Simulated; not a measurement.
# Photoemission of amorphous ZrO2

Wanted: XPS lines and valence band of amorphous ZrO2, from a random start taken through short hot and cool dynamics.

Calculated with an electronic-structure code; DFT, PBEsol, plane-wave PAW, scalar-relativistic; PAW set soft_1.

### Step 1. The starting structure

The cell holds 42 atoms: 14 Zr and 28 O. Its edges and angles: a = 8.198 Å, b = 8.198 Å, c = 8.198 Å, α = 90.0°, β = 90.0°, γ = 90.0°. How the cell was made: glass; density 5.2 g/cm³; hottest run set to 3500 K; random start, relaxed, three short dynamics runs, relaxed.

### Step 2. Relaxing the atoms

Random starting positions are first pushed apart, with loose settings.

File input.yaml:

```yaml
crystal:
  lattice:
    - [8.1976756588, 0.0, 0.0]
    - [0.0, 8.1976756588, 0.0]
    - [0.0, 0.0, 8.1976756588]
  atoms:
    - { symbol: Zr, position: [0.5381643515, 0.3432708698, 0.3690672398] }
    - { symbol: Zr, position: [0.3744967656, 0.9874449902, 0.6327562726] }
    - { symbol: Zr, position: [0.9704891521, 0.2759831364, 0.8947901879] }
    - { symbol: Zr, position: [0.692619621, 0.799769674, 0.9736249402] }
    - { symbol: Zr, position: [0.9092304262, 0.7674444127, 0.5336816651] }
    - { symbol: Zr, position: [0.2297531101, 0.8711518039, 0.1743709351] }
    - { symbol: Zr, position: [0.4360742016, 0.3946094406, 0.8563992608] }
    - { symbol: Zr, position: [0.9933759887, 0.2775687892, 0.3896663754] }
    - { symbol: Zr, position: [0.3307718776, 0.2438641092, 0.8946333685] }
    - { symbol: Zr, position: [0.6830304645, 0.1875431185, 0.6679577511] }
    - { symbol: Zr, position: [0.1371303257, 0.8062631959, 0.1082777935] }
    - { symbol: Zr, position: [0.4806278306, 0.6736414925, 0.1294310277] }
    - { symbol: Zr, position: [0.818217984, 0.8096899981, 0.1897274883] }
    - { symbol: Zr, position: [0.2304282211, 0.0973234384, 0.2432015981] }
    - { symbol: O, position: [0.1376188068, 0.8275205192, 0.7025882366] }
    - { symbol: O, position: [0.2762028702, 0.614034081, 0.8958258955] }
    - { symbol: O, position: [0.1762065871, 0.5393733869, 0.3962844216] }
    - { symbol: O, position: [0.7166844435, 0.0832746097, 0.0719338137] }
    - { symbol: O, position: [0.1022022146, 0.6590862519, 0.8931224149] }
    - { symbol: O, position: [0.7178438714, 0.5706108357, 0.5864677269] }
    - { symbol: O, position: [0.1794997236, 0.4445639493, 0.9831290099] }
    - { symbol: O, position: [0.9755910698, 0.0562265324, 0.2520644627] }
    - { symbol: O, position: [0.5084117141, 0.0870610055, 0.1710535857] }
    - { symbol: O, position: [0.541178644, 0.7128645573, 0.6620054415] }
    - { symbol: O, position: [0.7550354804, 0.1361383712, 0.4177603618] }
    - { symbol: O, position: [0.9352549974, 0.9356228788, 0.9741933746] }
    - { symbol: O, position: [0.3130465235, 0.5947218244, 0.6425056398] }
    - { symbol: O, position: [0.9245756599, 0.5443168687, 0.7349928323] }
    - { symbol: O, position: [0.7977827996, 0.9509269029, 0.7640185618] }
    - { symbol: O, position: [0.0568564453, 0.0217702048, 0.6929512769] }
    - { symbol: O, position: [0.7979133529, 0.5889239048, 0.3307539461] }
    - { symbol: O, position: [0.6932988716, 0.4440252368, 0.9863489085] }
    - { symbol: O, position: [0.1676885685, 0.7503628082, 0.4291372644] }
    - { symbol: O, position: [0.1246233176, 0.2356877951, 0.6512031872] }
    - { symbol: O, position: [0.9869082541, 0.0222855315, 0.4196547122] }
    - { symbol: O, position: [0.4299119412, 0.6629339228, 0.425903065] }
    - { symbol: O, position: [0.276896902, 0.2891926065, 0.4736314085] }
    - { symbol: O, position: [0.6564240075, 0.2432864555, 0.9766304502] }
    - { symbol: O, position: [0.2868038467, 0.3797495288, 0.177666039] }
    - { symbol: O, position: [0.9798607363, 0.5991929998, 0.075005605] }
    - { symbol: O, position: [0.8285137646, 0.2033119466, 0.2058092824] }
    - { symbol: O, position: [0.7639231439, 0.5952142552, 0.7842184283] }
kpoints:
  mp_grid: { grid: [1, 1, 1] }
scf:
  occupations: { method: fermi_dirac, width: 0.1 }
  n_extra_bands: 27
hamiltonian:
  xc: pbesol
  pseudopotentials: { kind: paw, paw: { folder: soft_1 }, xc_functional: pbe }
output:
  forces: true
basis:
  ecutwfc: 320
relax:
  f_tol: 0.2
  max_steps: 25
```

Run with:

```console
dft run input.yaml --threads 8 --pin off --max-ram 23552MiB --backend cpu --events-out ev --progress --plain --runs-dir out
```

Numbers of over 12 decimals in the logs are rounded to 6 here.

What it wrote:

```text
Warning: basis.ecutwfc = 320 eV is below the records' recommended 420 eV, and the density's cutoff is lower with it unless basis.ecutrho_ratio is high enough to keep the records' density cutoff: compare with a run at a higher cutoff
scf.n_extra_bands = 27 over 168 filled bands (N_el = 336.0): the run solves 195 bands
Engine: dft, aarch64-unknown-linux-gnu
Pseudopotentials: kind: paw
Pseudopotential: Zr, paw, valence charge 12, recommended cutoff 420 eV (normal), soft_1/Zr.paw
Pseudopotential: O, paw, valence charge 6, recommended cutoff 420 eV (normal), soft_1/O.paw
Functional definition: PBEsol
  exchange = pbesol_x
  correlation = pbesol_c
Crystal: 42 atoms, lattice volume = 550.899 Å³
Basis set: ecut = 320 eV, 7123 PW (Γ), exchange–correlation on 96×96×96 points (8 copies of the dense FFT grid, shifted against one another)
Bands: 195, of which v1, the nominal top of the filled ones, is band 168 counted from 1 (167 counted from 0)
Symmetry: 1 space group operations
Space group: P1 (ITA 1), of the structure as read, at distance tolerance 8.2e-5 Å
k-points: 1
Non-local potential: Zr, projectors of the file, l = 0: 3, l = 1: 2, l = 2: 2, l = 3: 1
Non-local potential: O, projectors of the file, l = 0: 2, l = 1: 2, l = 2: 1
PAW form: soft (Blöchl's): semilocal exchange-correlation on the pseudo side does not see the compensation charge
PAW frozen core: Zr, regenerated for the run's functional, and the local potential with it (the file was generated under x = pbe(κ = 0.804, μ = 0.219515), c = pbe(β = 0.066725))
PAW frozen core: O, regenerated for the run's functional, and the local potential with it (the file was generated under x = pbe(κ = 0.804, μ = 0.219515), c = pbe(β = 0.066725))
PAW one-centre angular grid: Zr, 590 points (default); XC on 64 Gauss nodes
PAW one-centre angular grid: O, 110 points (default); XC on 64 Gauss nodes
Initial density: superposition of atomic densities (chi_scale 0.1, normalization cell, long waves 43 % of neutral atoms (reshape's long-wave potential 1.43 eV rms, cloud 2.41 Å wide))
Initial wavefunctions: pseudopotential atomic-orbital guess
Functional: x = pbesol(κ = 0.804, μ = 0.123457), c = pbesol(β = 0.046)
SCF iter   1: F=—  HF=-73711.062791 eV  |F-HF|=—  |Δ(HF+E_count)|=         —  Δρ=4.96e-1  dr2=4.93e3  ethr=3.10e-3  ⟨swp⟩=10.0  Hψ=1222  notcnv=0
preconditioner: auto → Kerker (q_TF=auto, 2.512 Å⁻¹)  [metal: Δε(μ)=0.095 eV  Ē_g=8.350 eV  σ=0.100 eV  W_gap=0.22  n_scr=146 (ndim 8)  ℏωp=23.6 eV  f_vac=0.002  D(μ)=28.35/eV (n_scr^D=250)]
SCF iter   2: F=—  HF=-73331.619494 eV  |F-HF|=—  |Δ(HF+E_count)|=    3.79e2  Δρ=2.16e-1  dr2=7.48e2  ethr=3.10e-3  ⟨swp⟩=16.0  Hψ=1229  notcnv=0  defer=1
SCF iter   3: F=—  HF=-73263.518230 eV  |F-HF|=—  |Δ(HF+E_count)|=    6.81e1  Δρ=1.19e-1  dr2=1.66e2  ethr=3.10e-3  ⟨swp⟩=17.0  Hψ=1112  notcnv=0
[...]
relax step   5: F+E_penalty+E_count = -73457.66107231 eV  Δ(F+E_penalty+E_count) = -1.626e1 eV  max|allowed force component| = 1.009e1 eV/Å  Δτ_max = 0.1945 Å  (10 SCF iters, dr2 threshold 1.00e-4 eV, accepted)
relax step  10: F+E_penalty+E_count = -73499.55950390 eV  Δ(F+E_penalty+E_count) = -5.382e0 eV  max|allowed force component| = 2.087e0 eV/Å  Δτ_max = 0.1947 Å  (9 SCF iters, dr2 threshold 1.00e-4 eV, accepted)
relax step  15: F+E_penalty+E_count = -73516.50568163 eV  Δ(F+E_penalty+E_count) = -4.330e0 eV  max|allowed force component| = 3.450e0 eV/Å  Δτ_max = 0.1976 Å  (11 SCF iters, dr2 threshold 1.00e-4 eV, accepted)
relax step  20: F+E_penalty+E_count = -73531.23842622 eV  Δ(F+E_penalty+E_count) = -1.767e0 eV  max|allowed force component| = 1.764e0 eV/Å  Δτ_max = 0.1990 Å  (9 SCF iters, dr2 threshold 1.00e-4 eV, accepted)
relax step  25: F+E_penalty+E_count = -73538.69259438 eV  Δ(F+E_penalty+E_count) = -1.389e0 eV  max|allowed force component| = 3.115e0 eV/Å  Δτ_max = 0.1956 Å  (14 SCF iters, accepted)
Step failed. What follows is not a result of the run: it is the report of the last solve that finished, which converged after 14 SCF iterations.
Free energy (F): -73538.692594 eV
Harris-Foulkes:  -73538.692594 eV  (|F-HF|=4.49e-8)
Internal energy: -73538.553357 eV  (E = F + TS)
E sigma→0 (E₀):  -73538.622976 eV
Entropy (-TS):   -0.139238 eV (-3.315 meV/atom)
Fermi energy:    10.912259 eV
--- Per-component energies (eV) ---
  E_band       = -1888.829195
  E_kinetic    = 9220.152446
  E_local      = -21786.750144  (includes V_loc(G=0)·N_el)
  E_nonlocal   = 2477.975685
  E_hartree    = 7924.299056
  E_xc         = -4160.320225
  E_vxc        = -5131.611259  (∫ρ·V_xc dr)
  E_paw        = -45106.692102  (= ΣΔE_a)
  E_vpaw       = -2517.252694  (= ΣTr[D̂ρ^β])
  E_aug_tail   = 0.057905  (compensation charges beyond the density's cutoff)
  E_ewald      = -22110.584133
  E_core_change = 3.308155  (= ΣΔE_core)
  E_smearing   = -0.139238  (= −TS)
  E_closure    = 0.000000  (closes the sum)
  Σ components = -73538.692594   (vs F -73538.692594, Δ=0.00e0)
--- Forces (eV/Å), atoms counted from 1 ---
  atom   1  Zr     0.10094977    -0.37073710    -0.79036601
  atom   2  Zr    -1.55734003    -0.06967265     1.12872593
  atom   3  Zr    -0.25727195     0.25863629    -0.14671649
  atom   4  Zr     0.07178969     0.33029570     0.57440585
  atom   5  Zr     0.68384860     0.19610569     0.67331123
  atom   6  Zr    -0.03708006    -0.06421939     0.40058091
  atom   7  Zr     0.35805622     0.44164382    -0.07188328
  atom   8  Zr     0.24466221    -0.23247015     0.17757238
[...]
atom  39  O      0.04255642    -0.02117600     0.23342090
  atom  40  O     -0.13807273    -0.30394114     0.21012592
  atom  41  O     -0.07668175    -0.12762363     0.18035794
  atom  42  O      0.03888178    -0.29243763    -0.28337717
  max |Σ_I F_I| component: 2.38e-4 eV/Å
End of that report.
Error: geometry relaxation did not converge after 25 steps: max|allowed force component| = 3.12e0 eV/Å (threshold 2.0e-1). Raise `relax.max_steps` over both its present limit and 25, loosen `relax.f_tol`, or start from a geometry closer to equilibrium. Where this run's directory can be resumed (`checkpoint.write`), a resume goes on for up to `relax.max_steps` more
```

Run time: 44 s. Hardware: 8 threads of Arm Neoverse V1, shared host; peak memory 0.53 GiB.

The run stopped without converging, so none of its numbers is a property of the system.

The program's message: “Error: geometry relaxation did not converge after 25 steps: max|allowed force component| = 3.12e0 eV/Å (threshold 2.0e-1). Raise `relax.max_steps` over both its present limit and 25, loosen `relax.f_t …”

(Continued in part 2 of 7.)

[Logs are printed without paths, hosts, clocks, repeated set-up lines and the standing remarks that a program may print on its own settings, such as how far it seeks lower states.]

[Hosts, paths, dates, database ids (printed as entryN), source tags and the programs' standing remarks are cut or masked in the printed files.]

[Maps of the electrostatic potential energy from the program leave out the sawtooth potential of an applied field or a dipole correction, so their vacuum need not be flat; work functions include it.]
